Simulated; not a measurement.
# Quasiparticle gap of GeS (puckered layers in the stacking of the orthorhombic crystal), part 3 of 3

Wanted: the gap of GeS (puckered layers in the stacking of the orthorhombic crystal) with a many-body correction, and the time that it takes.

PBE, then G0W0 on it, plane waves, PAW. Known limits of the many-body steps: finite bands, screening cutoff and k mesh; no spin-orbit coupling in G0W0.

So far. Step 3 (The PBE band structure): Over mesh and path the gap is 1.523 eV, direct, at k = Γ. Step 4 (G0W0 on the 6×6×1 mesh): Over 12 of 16 irreducible mesh points the G0W0 gap is 2.242 eV, from k = (0.333, 0.000, 0.000) to k = Γ. The PBE gap of this run on the mesh is 1.522 eV. Other states bound it: the two that bound the G0W0 gap lie 1.555 eV apart in PBE, so state for state the correction is 2.242 − 1.555 = +0.687 eV, while gap against gap it is 2.242 − 1.522 = +0.720 eV.

## 5. Spin-orbit coupling in PBE

This run has two-component orbitals with spin-orbit coupling.

This step: DFT, PBE with spin-orbit coupling, plane waves, PAW.

The input, input.yaml:

```yaml
crystal:
  lattice:
    - [4.3247791587, 0.0, 0.0]
    - [0.0, 3.6815728735, 0.0]
    - [0.0, 0.0, 39.0]
  atoms:
    - { symbol: Ge, position: [0.1213721527, 0.25, 0.3984705491] }
    - { symbol: Ge, position: [0.6252758821, 0.75, 0.465438222] }
    - { symbol: S, position: [0.4983958021, 0.75, 0.4043389755] }
    - { symbol: S, position: [1.0012918111, 0.25, 0.459036126] }
    - { symbol: Ge, position: [0.8786278473, 0.75, 0.6015294509] }
    - { symbol: Ge, position: [0.3747241179, 0.25, 0.534561778] }
    - { symbol: S, position: [0.5016041979, 0.25, 0.5956610245] }
    - { symbol: S, position: [-0.0012918111, 0.75, 0.540963874] }
  periodic: [true, true, false]
kpoints:
  mp_grid: { grid: [4, 6, 1] }
  band_path:
    path: [[0.0, 0.0, 0.0], [0.5, 0.0, 0.0], [0.5, 0.5, 0.0], [0.0, 0.5, 0.0]]
    npoints: 1
hamiltonian:
  xc: pbe
scf:
  occupations: { method: fixed }
  n_extra_bands: 12
magnetization:
  noncollinear: true
  spin_orbit: true
output:
  eigenvalues: true
  forces: true
  stress: true
```

The run is started by

```bash
dft run input.yaml --threads 3 --pin off --max-ram 92160MiB --backend cuda --events-out ev --progress --plain --runs-dir out --devices 1 --max-vram 13GiB
```

Numbers of over 12 decimals in the logs are rounded to 6 here.

The log of the run:

```text
[...]
GPUs: using 1 of 1 available (devices: 1).
[...]
non-collinear run that drives no moment, with spin-orbit: no starting moment large enough to seed its density (crystal.atoms[].spin), no starting occupations that ask for one, no magnetisation constraint and no magnetic field, so the semilocal B_xc is pinned to zero
[...]
GPU FFT provider: cuFFT
GPU libraries: cuBLAS 13.8.2, cuFFT 12.4.0, cuSOLVER 12.3.4
Crystal: 8 atoms, lattice volume = 620.958 Å³
Basis set: ecut = 420 eV, 12173 PW (Γ), exchange–correlation on 60×50×540 points (8 copies of the dense FFT grid, shifted against one another)
Bands: 92, of which v1, the nominal top of the filled ones, is band 80 counted from 1 (79 counted from 0)
Symmetry: 4 space group operations + 4 with time reversal
[...]
k-points: 12 of 24
Projection manifold: j_resolved (fully-relativistic pseudo-atomic orbitals)
[...]
GPU buffer pool allocated for 202500 grid points (all kernels)
[...]
SCF iter   1: F=—  HF=-20791.511198 eV  |F-HF|=—  |Δ(HF+E_count)|=         —  Δρ=1.88e-2  dr2=3.50e0  dr2_m=0.00e0 (ungated)  ethr=3.10e-3  |M|=0.00e0 ∫|m|=0.00e0 μB  |m|>n=0.0e0 m-floor=0.0e0 τ_xc=0.0e0  β_m=0.30  ⟨swp⟩=6.2  Hψ=2462  notcnv=0  defer=84
[...]
spin=Noncollinear: Resta preconditioning applied to the charge; magnetization (m_x, m_y, m_z) channels mix plain (no charge-response kernel on spin).
[...]
site 3: m = (+0.0000, +0.0000, +0.0000) μB, |m| = 0.0000 μB  (R = 1.00 Å)
  site 4: m = (+0.0000, +0.0000, +0.0000) μB, |m| = 0.0000 μB  (R = 1.00 Å)
  site 5: m = (+0.0000, +0.0000, +0.0000) μB, |m| = 0.0000 μB  (R = 1.01 Å)
  site 6: m = (+0.0000, +0.0000, +0.0000) μB, |m| = 0.0000 μB  (R = 1.01 Å)
  site 7: m = (+0.0000, +0.0000, +0.0000) μB, |m| = 0.0000 μB  (R = 1.00 Å)
Free energy (F): -20790.606375 eV
[...]
Internal energy: -20790.606375 eV  (E = F + TS)
E sigma→0 (E₀):  -20790.606375 eV
Fermi energy:    -4.946250 eV
[...]
--- Forces (eV/Å), atoms counted from 1 ---
  atom   1  Ge     0.00844633     0.00000000    -0.03638612
  atom   2  Ge    -0.01652491     0.00000000    -0.00009212
  atom   3  S      0.00672761     0.00000000    -0.02733301
  atom   4  S     -0.01405358     0.00000000     0.01767589
  atom   5  Ge    -0.00844633     0.00000000     0.03638612
  atom   6  Ge     0.01652491     0.00000000     0.00009212
  atom   7  S     -0.00672761     0.00000000     0.02733301
  atom   8  S      0.01405358     0.00000000    -0.01767589
  max |Σ_I F_I| component: 6.94e-18 eV/Å
--- 2D stress c σ (N/m, compression-positive) ---
        0.835260       0.000000       0.000000
        0.000000       0.840553       0.000000
        0.000000       0.000000       0.000000
  P = ½ c Tr σ = 0.8379 N/m
--- Band table (eV; the first three rows and the last of 12) ---
  k-point 0: bands = [... 76 lower, -5.3108, -5.3108, -4.9462, -4.9462, -3.4280, -3.4280, -2.3517, -2.3517, ... 8 higher]
  k-point 1: bands = [... 76 lower, -5.3281, -5.3281, -5.0986, -5.0986, -3.2236, -3.2236, -2.3742, -2.3742, ... 8 higher]
  k-point 2: bands = [... 76 lower, -5.6211, -5.6211, -5.5656, -5.5656, -3.3929, -3.3929, -3.1267, -3.1267, ... 8 higher]
  k-point 11: bands = [... 76 lower, -6.1447, -6.1447, -6.1447, -6.1447, -1.6055, -1.6055, -1.6055, -1.6055, ... 8 higher]
[key lines of the parts left out:]
SCF converged after 9 iterations
Magnetization: |M| = 0.0000 μB,  M = (+0.0000, +0.0000, +0.0000) μB
```

Wall time 9.4 s (1 × NVIDIA H100 80GB HBM3 (shared by 6 runs) with 3 threads of AMD EPYC 7R13 (Zen 3), shared host); peak memory 1.3 GiB; 9.9 s of CPU time.

This step gave:

- gap: 1.518 eV
- valence top at: Γ
- conduction bottom at: Γ
- least direct gap: 1.518 eV
- cell height: 39.00 Å
- thickness between outer atoms: 7.919 Å
- ionisation potential (top face): 4.946 eV
- electron affinity (top face): 3.428 eV

Over mesh and listed points the gap is 1.518 eV, direct, at k = Γ. PBE+SOC against PBE: 1.518 − 1.523 = −0.005 eV, with the same mesh, set of files (read in its fully relativistic form for the spin-orbit run) and cutoff, and both edges at the same k points. The spin-orbit run sees mesh and listed points alone, so its gap is an upper bound: the coupling can move an edge off these points, and the change over the zone, its sign included where it is small, is not known.

## 6. The runs together

Each gap is the least one over the points named; times are wall times on shared hosts, not benchmarks. A G0W0 time includes the run's own self-consistent start. Runs with listed points see these and the mesh alone, so an edge that moves elsewhere is missed. Rows marked * are further runs, not shown as steps, whose inputs differ from the G0W0 step on the same start in the columns given; solver thresholds can differ too.

```
    level   mesh       files, cutoff  bands summed, screening                            points  gap (eV)            valence top  conduction bottom  least direct gap (eV)     time
      PBE  4×6×1  soft_2 PAW, 420 eV                        -                     mesh and path     1.523                      Γ                  Γ                  1.523    8.1 s
  PBE+SOC  4×6×1  soft_2 PAW, 420 eV                        -            mesh and listed points     1.518                      Γ                  Γ                  1.518    9.4 s
G0W0@PBE*  6×6×1  soft_2 PAW, 420 eV               538, 50 eV  12 of 16 irreducible mesh points     2.111  (0.333, 0.000, 0.000)                  Γ                  2.117     64 s
 G0W0@PBE  6×6×1  soft_2 PAW, 420 eV              1243, 90 eV  12 of 16 irreducible mesh points     2.242  (0.333, 0.000, 0.000)                  Γ                  2.246  3.1 min
```

## 7. Outcome

```yaml
pbe_gap_over_mesh_and_path: 1.523 eV, direct, at k = Γ
g0w0_pbe_gap_over_12_of_16_irreducible_mesh_points: 2.242 eV, from k = (0.333, 0.000, 0.000) to k = Γ
pbe_soc_gap_over_mesh_and_listed_points: 1.518 eV
gw_settings: 6×6×1 mesh, 1203 empty bands, screening to 90 eV
known_limits: finite bands, screening cutoff and k mesh; no spin-orbit coupling in G0W0
```

**Reading.** Over 12 of 16 irreducible mesh points the G0W0 gap is 2.242 eV, from k = (0.333, 0.000, 0.000) to k = Γ. The PBE gap of this run on the mesh is 1.522 eV. Other states bound it: the two that bound the G0W0 gap lie 1.555 eV apart in PBE, so state for state the correction is 2.242 − 1.555 = +0.687 eV, while gap against gap it is 2.242 − 1.522 = +0.720 eV. The valence state moves by −5.398 − (−4.979) = −0.419 eV and the conduction state by −3.155 − (−3.424) = +0.269 eV, on the run's own scale; with 538 bands the edge states move by −0.111 and +0.445 eV, so the split between the edges depends on the bands and cutoff. Both edges that PBE shows over mesh and path lie at k points where levels were corrected. G0W0 has the valence top at another k point than that. Levels at other points were not corrected, so a lower G0W0 gap elsewhere in the zone is not ruled out. From 538 bands and 50 eV to 1243 bands and 90 eV the gap moves by 2.242 − 2.111 = +0.131 eV; bands and screening cutoff rise together, so their parts are not told apart. Two runs can't test a law of convergence, so the limit is not known. PBE+SOC against PBE: 1.518 − 1.523 = −0.005 eV, with the same mesh, set of files (read in its fully relativistic form for the spin-orbit run) and cutoff, and both edges at the same k points. The spin-orbit run sees mesh and listed points alone, so its gap is an upper bound: the coupling can move an edge off these points, and the change over the zone, its sign included where it is small, is not known. What spin-orbit coupling does to the G0W0 levels was not computed, so no sum with the G0W0 gap is formed. The G0W0 runs are scalar-relativistic. No pair of G0W0 runs that differ in the mesh alone is shown (6×6×1 is a supercell whose nearest images lie 22 Å apart), so the error from the mesh is not known here. G0W0 is shown with one set of atomic data (soft_2 PAW), so the error from the files is not known here.

[Paths, hosts, dates, memory and timing lines, banners, echoed tables and standing remarks are left out of the program output.]

[Logs are printed without paths, hosts, clocks, repeated set-up lines and the standing remarks that a program may print on its own settings, such as how far it seeks lower states.]

[Runs of the session that timed out or met a known fault of the program may be left out.]

[Cells called generated may have been cut or substituted from an entry of the Crystallography Open Database or the Materials Project.]

[Hosts, paths, dates, database ids (printed as entryN), source tags and the programs' standing remarks are cut or masked in the printed files.]
